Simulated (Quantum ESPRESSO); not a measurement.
# Strain and the band edges of CsCuCl2 (invented, started as alpha-NaFeO2)

Aim: how do the band edges of CsCuCl2 (invented, started as alpha-NaFeO2) move and split under small strains? The cell was relaxed beforehand at this level; its volume lies 4.0 % under that of the starting entry.

Calculated with Quantum ESPRESSO 7.5; DFT PBE, scalar-relativistic, plane waves, GBRV ultrasoft pseudopotentials.

### 1. The structure

It takes space group R-3m (No. 166, trigonal). Conventional cell: a = 4.129 Å, b = 4.129 Å, c = 21.705 Å, α = 90.00°, β = 90.00°, γ = 120.00°. Nearest to Cs lie 6 Cl at 3.37 Å. Nearest to Cu lie 6 Cl at 2.69 Å. Nearest to Cl lie 3 Cu at 2.69 Å and 3 Cs at 3.37 Å. Farther neighbours and most contacts between anions are not listed.

### 2. Ground state

The self-consistent density of the unstrained cell, on which its band runs build.

scf.in

```
 &control
    calculation='scf',
    prefix='x',
    outdir='./tmp',
    pseudo_dir='./pseudo',
    tprnfor=.true.,
    tstress=.true.,
 /
 &system
    ibrav=0,
    nat=4,
    ntyp=3,
    ecutwfc=45.0,
    ecutrho=270.0,
    occupations='fixed',
    nbnd=23,
 /
 &electrons
    conv_thr=1.0d-12,
    mixing_beta=0.7,
    electron_maxstep=100,
 /
ATOMIC_SPECIES
 Cs    132.9055  Cs.upf
 Cu     63.5460  Cu.upf
 Cl     35.4500  Cl.upf
CELL_PARAMETERS angstrom
     2.064596503    1.191995347    7.234960367
    -2.064596503    1.191995347    7.234960367
     0.000000000   -2.383990694    7.234960367
ATOMIC_POSITIONS crystal
 Cs     0.000000000   0.000000000   0.000000000
 Cu     0.500000000   0.500000000   0.500000000
 Cl     0.223806600   0.223806600   0.223806600
 Cl     0.776193400   0.776193400   0.776193400
K_POINTS automatic
 6 6 6 0 0 0
```

On the command line:

```sh
$ OMP_NUM_THREADS=1 mpirun -n 4 pw.x -nk 4 -in scf.in > scf.out
```

The log of the run:

```text
Program PWSCF v.7.5

     This program is part of the open-source Quantum ESPRESSO suite
     for quantum simulation of materials; please cite
         "P. Giannozzi et al., J. Phys.:Condens. Matter 21 395502 (2009);
         "P. Giannozzi et al., J. Phys.:Condens. Matter 29 465901 (2017);
         "P. Giannozzi et al., J. Chem. Phys. 152 154105 (2020);
     in publications or presentations arising from this work. More details at

     Message from routine setup:
[...]
Computing stress (Cartesian axis) and pressure

     negative rho (up, down):  2.932E-02 0.000E+00
          total   stress  (Ry/bohr**3)                   (kbar)     P=        0.16
   0.00000223   0.00000000   0.00000000            0.33        0.00        0.00
   0.00000000   0.00000223  -0.00000000            0.00        0.33       -0.00
   0.00000000  -0.00000000  -0.00000120            0.00       -0.00       -0.18

     Writing all to output data dir ./tmp/x.save/ :
     XML data file, charge density, pseudopotentials, collected wavefunctions

   JOB DONE.
[key lines of the parts left out:]
!    total energy              =    -533.71043279 Ry
convergence has been achieved in  29 iterations
```

Elapsed: 98 s, on 4 MPI ranks of Arm Neoverse V1, shared host; peak memory 0.16 GiB; 6.5 min of CPU time.

Numbers from this step:

* free energy: -7261.5004 eV
* energy per atom: -1815.3751 eV
* volume per atom: 26.71 Å³
* pressure: 0.016 GPa
* gap on the ground-state mesh: 1.261 eV

At this level the gap is 1.26 eV on the k-mesh of the self-consistent run, which can miss the band edges.

### 3. Curvature at the band edges

Central differences along 13 directions give the curvature at each extremum. Two step lengths are used, which the caption names.

bands.in

```
 &control
  verbosity = 'high'
    calculation='bands',
    prefix='x',
    outdir='./tmp',
    pseudo_dir='./pseudo',
 /
 &system
  nbnd = 31
    ibrav=0,
    nat=4,
    ntyp=3,
    ecutwfc=45.0,
    ecutrho=270.0,
    occupations='fixed',
 /
 &electrons
  diago_full_acc = .true.
  diago_thr_init = 1.0d-9
    conv_thr=1.0d-12,
    mixing_beta=0.7,
    electron_maxstep=100,
 /
ATOMIC_SPECIES
 Cs    132.9055  Cs.upf
 Cu     63.5460  Cu.upf
 Cl     35.4500  Cl.upf
CELL_PARAMETERS angstrom
     2.064596503    1.191995347    7.234960367
    -2.064596503    1.191995347    7.234960367
     0.000000000   -2.383990694    7.234960367
ATOMIC_POSITIONS crystal
 Cs     0.000000000   0.000000000   0.000000000
 Cu     0.500000000   0.500000000   0.500000000
 Cl     0.223806600   0.223806600   0.223806600
 Cl     0.776193400   0.776193400   0.776193400
K_POINTS crystal
 159
   0.000000000  0.000000000  0.000000000 1
   0.002628726 -0.002628726  0.000000000 1
   0.001517696  0.001517696 -0.003035391 1
   0.009211838  0.009211838  0.009211838 1
   0.002931963 -0.000785617 -0.002146346 1
   0.000785617 -0.002931963  0.002146346 1
   0.008372543  0.004654963  0.006513753 1
  -0.004654963 -0.008372543 -0.006513753 1
      [... 151 more points cut here ...]
```

On the command line:

```sh
$ OMP_NUM_THREADS=1 mpirun -n 4 pw.x -nk 4 -in bands.in > bands.out
```

The log of the run:

```text
[banner, memory and clock lines left out]
Program PWSCF v.7.5

     Atomic positions and unit cell read from directory:
     ./tmp/x.save/

     Message from routine setup:
     using ibrav=0 with symmetry is DISCOURAGED, use correct ibrav instead

     G-vector sticks info

     bravais-lattice index     =            0
     lattice parameter (alat)  =      14.3952  a.u.
     unit-cell volume          =     720.9311 (a.u.)^3
     number of atoms/cell      =            4
     number of atomic types    =            3
     number of electrons       =        42.00
[...]
11.2170  11.2173  13.1021  13.1052  13.2345  13.2353  13.9711

          k = 0.0000 0.0000 0.0097 (  3695 PWs)   bands (ev):

[...]
11.2170  11.2170  13.0947  13.0947  13.2459  13.2459  13.9689

     [... levels at further points cut ...]
          k = 0.0560 1.0091-0.2315 (  3671 PWs)   bands (ev):

[...]
-2.4025  -2.3581   1.5865   1.8390   2.6200   3.0570   3.1748   3.4748
     5.7121   5.8209   5.8652   6.2636   6.3888   8.9127   9.7241  10.6992
    12.5110  12.5740  13.1836  13.7332  14.5417  14.8390  15.4561

     XML data file, pseudopotentials, collected wavefunctions
```

Elapsed: 3.4 min, on 4 MPI ranks; peak memory 0.12 GiB; 13 min of CPU time.

This step gave:

```yaml
gap: 1.262 eV
least_direct_gap_at_the_extrema: 1.305 eV
```

Principal masses from central differences at 0.008 and 0.03 1/Å; none where several bands meet, where no mass tensor could be fitted or where the gap at the point is too small for a parabola; 0.04 and 0.08 1/Å away from Γ, extrapolated to zero step, since the plane-wave count jumps with k. Band extrema:

```
      band  point    k1    k2    k3  valleys in the zone  degeneracy  E - E_VBM (eV)  direct gap there (eV)  m1 (m_e)  m2 (m_e)  m3 (m_e)  DOS mass of one valley (m_e)  conductivity mass (m_e)  non-parabolicity (1/eV)
conduction      Γ     0     0     0                    1           1           1.262                  1.305     0.336     0.336     0.408                         0.358                    0.357                        -
   valence      T  -0.5  -0.5  -0.5                    1           2               0                  2.302         -         -         -                             -                        -                        -
   valence      L     0     0  -0.5                    3           1         -0.0604                  2.488       1.5      4.27      16.3                          4.71                     3.12                        -
```

The refined gap is 1.262 eV, within a few meV of the value on the ground-state mesh. Spin–orbit coupling is left out, and with these heavy atoms it can move the edges and change the masses.

### 4. Ground state of the strained cell: uniform, +1 %

Uniform scaling of the cell gives the volume potentials and the stiffness against it.

The cell differs from the one that the last finished run ended in (a 7.618 → 7.694 Å, b 7.618 → 7.694 Å, c 7.618 → 7.694 Å).

relax.in

```
 &control
    calculation='relax',
    prefix='x',
    outdir='./tmp',
    pseudo_dir='./pseudo',
    tprnfor=.true.,
    tstress=.true.,
    forc_conv_thr=1.5d-04,
    etot_conv_thr=1.0d-06,
    nstep=40,
 /
 &system
    ibrav=0,
    nat=4,
    ntyp=3,
    ecutwfc=45.0,
    ecutrho=270.0,
    occupations='fixed',
    nbnd=23,
 /
 &electrons
    conv_thr=1.0d-10,
    mixing_beta=0.7,
    electron_maxstep=100,
 /
 &ions
 /
ATOMIC_SPECIES
 Cs    132.9055  Cs.upf
 Cu     63.5460  Cu.upf
 Cl     35.4500  Cl.upf
CELL_PARAMETERS angstrom
     2.085242468    1.203915300    7.307309971
    -2.085242468    1.203915300    7.307309971
     0.000000000   -2.407830601    7.307309971
ATOMIC_POSITIONS crystal
 Cs     0.000000000   0.000000000   0.000000000
 Cu     0.500000000   0.500000000   0.500000000
 Cl     0.223806600   0.223806600   0.223806600
 Cl     0.776193400   0.776193400   0.776193400
K_POINTS automatic
 6 6 6 0 0 0
```

On the command line:

```sh
$ OMP_NUM_THREADS=1 mpirun -n 4 pw.x -nk 4 -in relax.in > relax.out
```

The log of the run:

```text
[banner, memory and clock lines left out]
Program PWSCF v.7.5

     Message from routine setup:
     using ibrav=0 with symmetry is DISCOURAGED, use correct ibrav instead

     G-vector sticks info

     bravais-lattice index     =            0
     lattice parameter (alat)  =      14.5392  a.u.
     unit-cell volume          =     742.7760 (a.u.)^3
     number of atoms/cell      =            4
     number of atomic types    =            3
     number of electrons       =        42.00
[...]
bfgs converged in   2 scf cycles and   1 bfgs steps
     (criteria: energy <  1.0E-06 Ry, force <  1.5E-04 Ry/Bohr)

     End of BFGS Geometry Optimization

     Final energy             =    -533.7100697159 Ry

     File ./tmp/x.bfgs deleted, as requested
Begin final coordinates

ATOMIC_POSITIONS (crystal)
[...]
Cl               0.2238102648        0.2238102648        0.2238102648
Cl               0.7761897352        0.7761897352        0.7761897352
End final coordinates

     XML data file, charge density, pseudopotentials, collected wavefunctions
[key lines of the parts left out:]
!    total energy              =    -533.71006972 Ry
convergence has been achieved in   4 iterations
```

It took 2 min on 4 MPI ranks; peak memory 0.21 GiB; 8.2 min of CPU time.

No atom moved by 0.005 Å in the relaxation.

### 5. Strained cell: uniform, +1 %

The levels at the band extrema in this cell.

bands.in

```
 &control
  verbosity = 'high'
    calculation='bands',
    prefix='x',
    outdir='./tmp',
    pseudo_dir='./pseudo',
 /
 &system
  nbnd = 29
    ibrav=0,
    nat=4,
    ntyp=3,
    ecutwfc=45.0,
    ecutrho=270.0,
    occupations='fixed',
 /
 &electrons
  diago_full_acc = .true.
  diago_thr_init = 1.0d-9
    conv_thr=1.0d-10,
    mixing_beta=0.7,
    electron_maxstep=100,
 /
 ATOMIC_SPECIES
 Cs    132.9055  Cs.upf
 Cu     63.5460  Cu.upf
 Cl     35.4500  Cl.upf
CELL_PARAMETERS angstrom
     2.085242468    1.203915300    7.307309971
    -2.085242468    1.203915300    7.307309971
     0.000000000   -2.407830601    7.307309971
ATOMIC_POSITIONS crystal
 Cs     0.000000000   0.000000000   0.000000000
 Cu     0.500000000   0.500000000   0.500000000
 Cl     0.223810265   0.223810265   0.223810265
 Cl     0.776189735   0.776189735   0.776189735
K_POINTS crystal
 2
   0.000000000  0.000000000  0.000000000 1
   0.500000000  0.500000000  0.500000000 1
```

On the command line:

```sh
$ OMP_NUM_THREADS=1 mpirun -n 4 pw.x -nk 4 -in bands.in > bands.out
```

The log of the run:

```text
[banner, memory and clock lines left out]
Program PWSCF v.7.5

     Atomic positions and unit cell read from directory:
     ./tmp/x.save/

     Message from routine setup:
     using ibrav=0 with symmetry is DISCOURAGED, use correct ibrav instead

     Message from routine divide_et_impera:
     suboptimal parallelization: some nodes have no k-points

     G-vector sticks info

     bravais-lattice index     =            0
     lattice parameter (alat)  =      14.5392  a.u.
     unit-cell volume          =     742.7760 (a.u.)^3
     number of atoms/cell      =            4
[...]
-104.0974 -61.6045 -61.5291 -61.5291 -16.0584  -9.2995  -8.8963  -2.6991
    -2.4316  -2.4316   1.5592   2.4952   2.4952   3.2727   3.2727   3.6071
     5.4498   5.4498   5.5182   6.0920   6.0920   7.3165   9.0315  10.1108
    10.8733  10.8733  12.7766  12.7766  12.8514

          k = 0.0000 0.0000 0.5264 (  3774 PWs)   bands (ev):

  -104.0973 -61.6045 -61.5290 -61.5290 -16.0580  -9.3744  -8.8095  -2.7391
    -2.4326  -2.4326   1.8783   2.5542   2.5542   3.0814   3.1925   3.1925
     5.4537   5.4537   5.5199   6.1309   6.1309   8.3161   8.5177   9.5282
    10.9633  10.9633  11.7035  11.7035  13.9004

     XML data file, pseudopotentials, collected wavefunctions
```

It took 5.6 s on 4 MPI ranks; peak memory 0.21 GiB; 22 s of CPU time.

From the highest filled level of the list; bands 1 to 21 are filled. Levels at the listed points:

```
 k1   k2   k3  band 19 (eV)  band 20 (eV)  band 21 (eV)  band 22 (eV)  band 23 (eV)  band 24 (eV)
  0    0    0       -0.6127       -0.0389       -0.0389         1.186         2.901          3.98
0.5  0.5  0.5        -0.611             0             0         2.185         2.387         3.397
```

### 6. Ground state of the strained cell: uniform, -1 %

The opposite sign, so that central differences cancel the even orders.

The cell differs from the one that the last finished run ended in (a 7.694 → 7.541 Å, b 7.694 → 7.541 Å, c 7.694 → 7.541 Å).

relax.in: that of step 4 with these lines changed.

```diff
@@ -32,5 +32,5 @@
 CELL_PARAMETERS angstrom
-     2.085242468    1.203915300    7.307309971
-    -2.085242468    1.203915300    7.307309971
-     0.000000000   -2.407830601    7.307309971
+     2.043950538    1.180075393    7.162610763
+    -2.043950538    1.180075393    7.162610763
+     0.000000000   -2.360150787    7.162610763
 ATOMIC_POSITIONS crystal
```

On the command line:

```sh
$ OMP_NUM_THREADS=1 mpirun -n 4 pw.x -nk 4 -in relax.in > relax.out
```

The log of the run:

```text
[banner, memory and clock lines left out]
Program PWSCF v.7.5

     Message from routine setup:
     using ibrav=0 with symmetry is DISCOURAGED, use correct ibrav instead

     G-vector sticks info

     bravais-lattice index     =            0
     lattice parameter (alat)  =      14.2513  a.u.
     unit-cell volume          =     699.5187 (a.u.)^3
     number of atoms/cell      =            4
     number of atomic types    =            3
     number of electrons       =        42.00
[...]
(criteria: energy <  1.0E-06 Ry, force <  1.5E-04 Ry/Bohr)

     End of BFGS Geometry Optimization

     Final energy             =    -533.7095697886 Ry
Begin final coordinates

ATOMIC_POSITIONS (crystal)
Cs               0.0000000000        0.0000000000        0.0000000000
Cu               0.5000000000        0.5000000000        0.5000000000
Cl               0.2238066000        0.2238066000        0.2238066000
Cl               0.7761934000        0.7761934000        0.7761934000
End final coordinates

     XML data file, charge density, pseudopotentials, collected wavefunctions
[key lines of the parts left out:]
!    total energy              =    -533.70956979 Ry
convergence has been achieved in  25 iterations
```

It took 86 s on 4 MPI ranks; peak memory 0.21 GiB.

No atom moved by 0.005 Å in the relaxation.

### 7. Strained cell: uniform, -1 %

bands.in: that of step 5 with these lines changed.

```diff
@@ -28,5 +28,5 @@
 CELL_PARAMETERS angstrom
-     2.085242468    1.203915300    7.307309971
-    -2.085242468    1.203915300    7.307309971
-     0.000000000   -2.407830601    7.307309971
+     2.043950538    1.180075393    7.162610763
+    -2.043950538    1.180075393    7.162610763
+     0.000000000   -2.360150787    7.162610763
 ATOMIC_POSITIONS crystal
@@ -34,4 +34,4 @@
  Cu     0.500000000   0.500000000   0.500000000
- Cl     0.223810265   0.223810265   0.223810265
- Cl     0.776189735   0.776189735   0.776189735
+ Cl     0.223806600   0.223806600   0.223806600
+ Cl     0.776193400   0.776193400   0.776193400
 K_POINTS crystal
```

On the command line:

```sh
$ OMP_NUM_THREADS=1 mpirun -n 4 pw.x -nk 4 -in bands.in > bands.out
```

The log of the run:

```text
[banner, memory and clock lines left out]
Program PWSCF v.7.5

     Atomic positions and unit cell read from directory:
     ./tmp/x.save/

     Message from routine setup:
     using ibrav=0 with symmetry is DISCOURAGED, use correct ibrav instead

     Message from routine divide_et_impera:
     suboptimal parallelization: some nodes have no k-points

     G-vector sticks info

     bravais-lattice index     =            0
     lattice parameter (alat)  =      14.2513  a.u.
     unit-cell volume          =     699.5187 (a.u.)^3
     number of atoms/cell      =            4
[...]
-103.5160 -61.0213 -60.9463 -60.9463 -15.3857  -8.8607  -8.4007  -2.0192
    -1.6698  -1.6698   1.9855   2.9547   2.9547   3.8352   3.8352   4.2447
     6.0184   6.0184   6.1107   6.7465   6.7465   8.1412   9.7447  10.7621
    11.5730  11.5730  13.4463  13.4463  13.6308

          k = 0.0000 0.0000 0.5264 (  3580 PWs)   bands (ev):

  -103.5160 -61.0212 -60.9463 -60.9463 -15.3850  -8.9590  -8.2846  -2.0837
    -1.6713  -1.6713   2.3668   3.0227   3.0227   3.6545   3.7413   3.7413
     6.0233   6.0233   6.1119   6.7958   6.7958   9.2146   9.2239  10.2105
    11.6780  11.6780  12.3484  12.3484  14.6253

     XML data file, pseudopotentials, collected wavefunctions
```

Run time: 5.6 s. Hardware: 4 MPI ranks; peak memory 0.21 GiB.

From the highest filled level of the list; bands 1 to 21 are filled. Levels at the listed points:

```
 k1   k2   k3  band 19 (eV)  band 20 (eV)  band 21 (eV)  band 22 (eV)  band 23 (eV)  band 24 (eV)
  0    0    0        -0.685       -0.0493       -0.0493         1.345         2.949         3.966
0.5  0.5  0.5       -0.6839             0             0         2.419         2.428         3.415
```

### 8. Ground state of the strained cell: along z, +1 %

A stretch along z gives the potentials and stresses for that axis.

The cell differs from the one that the last finished run ended in (a 7.541 → 7.686 Å, b 7.541 → 7.686 Å, c 7.541 → 7.686 Å, α 31.5 → 31.2°, β 31.5 → 31.2°, γ 31.5 → 31.2°).

relax.in: that of step 6 with these lines changed.

```diff
@@ -32,5 +32,5 @@
 CELL_PARAMETERS angstrom
-     2.043950538    1.180075393    7.162610763
-    -2.043950538    1.180075393    7.162610763
-     0.000000000   -2.360150787    7.162610763
+     2.064596503    1.191995347    7.307309971
+    -2.064596503    1.191995347    7.307309971
+     0.000000000   -2.383990694    7.307309971
 ATOMIC_POSITIONS crystal
```

On the command line:

```sh
$ OMP_NUM_THREADS=1 mpirun -n 4 pw.x -nk 4 -in relax.in > relax.out
```

The log of the run:

```text
[banner, memory and clock lines left out]
Program PWSCF v.7.5

     Message from routine setup:
     using ibrav=0 with symmetry is DISCOURAGED, use correct ibrav instead

     G-vector sticks info

     bravais-lattice index     =            0
     lattice parameter (alat)  =      14.5251  a.u.
     unit-cell volume          =     728.1404 (a.u.)^3
     number of atoms/cell      =            4
     number of atomic types    =            3
     number of electrons       =        42.00
[...]
bfgs converged in   5 scf cycles and   4 bfgs steps
     (criteria: energy <  1.0E-06 Ry, force <  1.5E-04 Ry/Bohr)

     End of BFGS Geometry Optimization

     Final energy             =    -533.7103607123 Ry

     File ./tmp/x.bfgs deleted, as requested
Begin final coordinates

ATOMIC_POSITIONS (crystal)
[...]
Cl               0.2238672818        0.2238672818        0.2238672818
Cl               0.7761327182        0.7761327182        0.7761327182
End final coordinates

     XML data file, charge density, pseudopotentials, collected wavefunctions
[key lines of the parts left out:]
!    total energy              =    -533.71036071 Ry
convergence has been achieved in   7 iterations
```

Elapsed: 3.3 min, on 4 MPI ranks; peak memory 0.21 GiB.

No atom moved by 0.005 Å in the relaxation.

(Part 1 of 2 ends here.)

[Launcher and loader lines and one remark on files are left out of these logs.]

[Logs are printed without paths, hosts, clocks, repeated set-up lines and the standing remarks that a program may print on its own settings, such as how far it seeks lower states.]

[Hosts, paths, dates, database ids (printed as entryN), source tags and the programs' standing remarks are cut or masked in the printed files.]
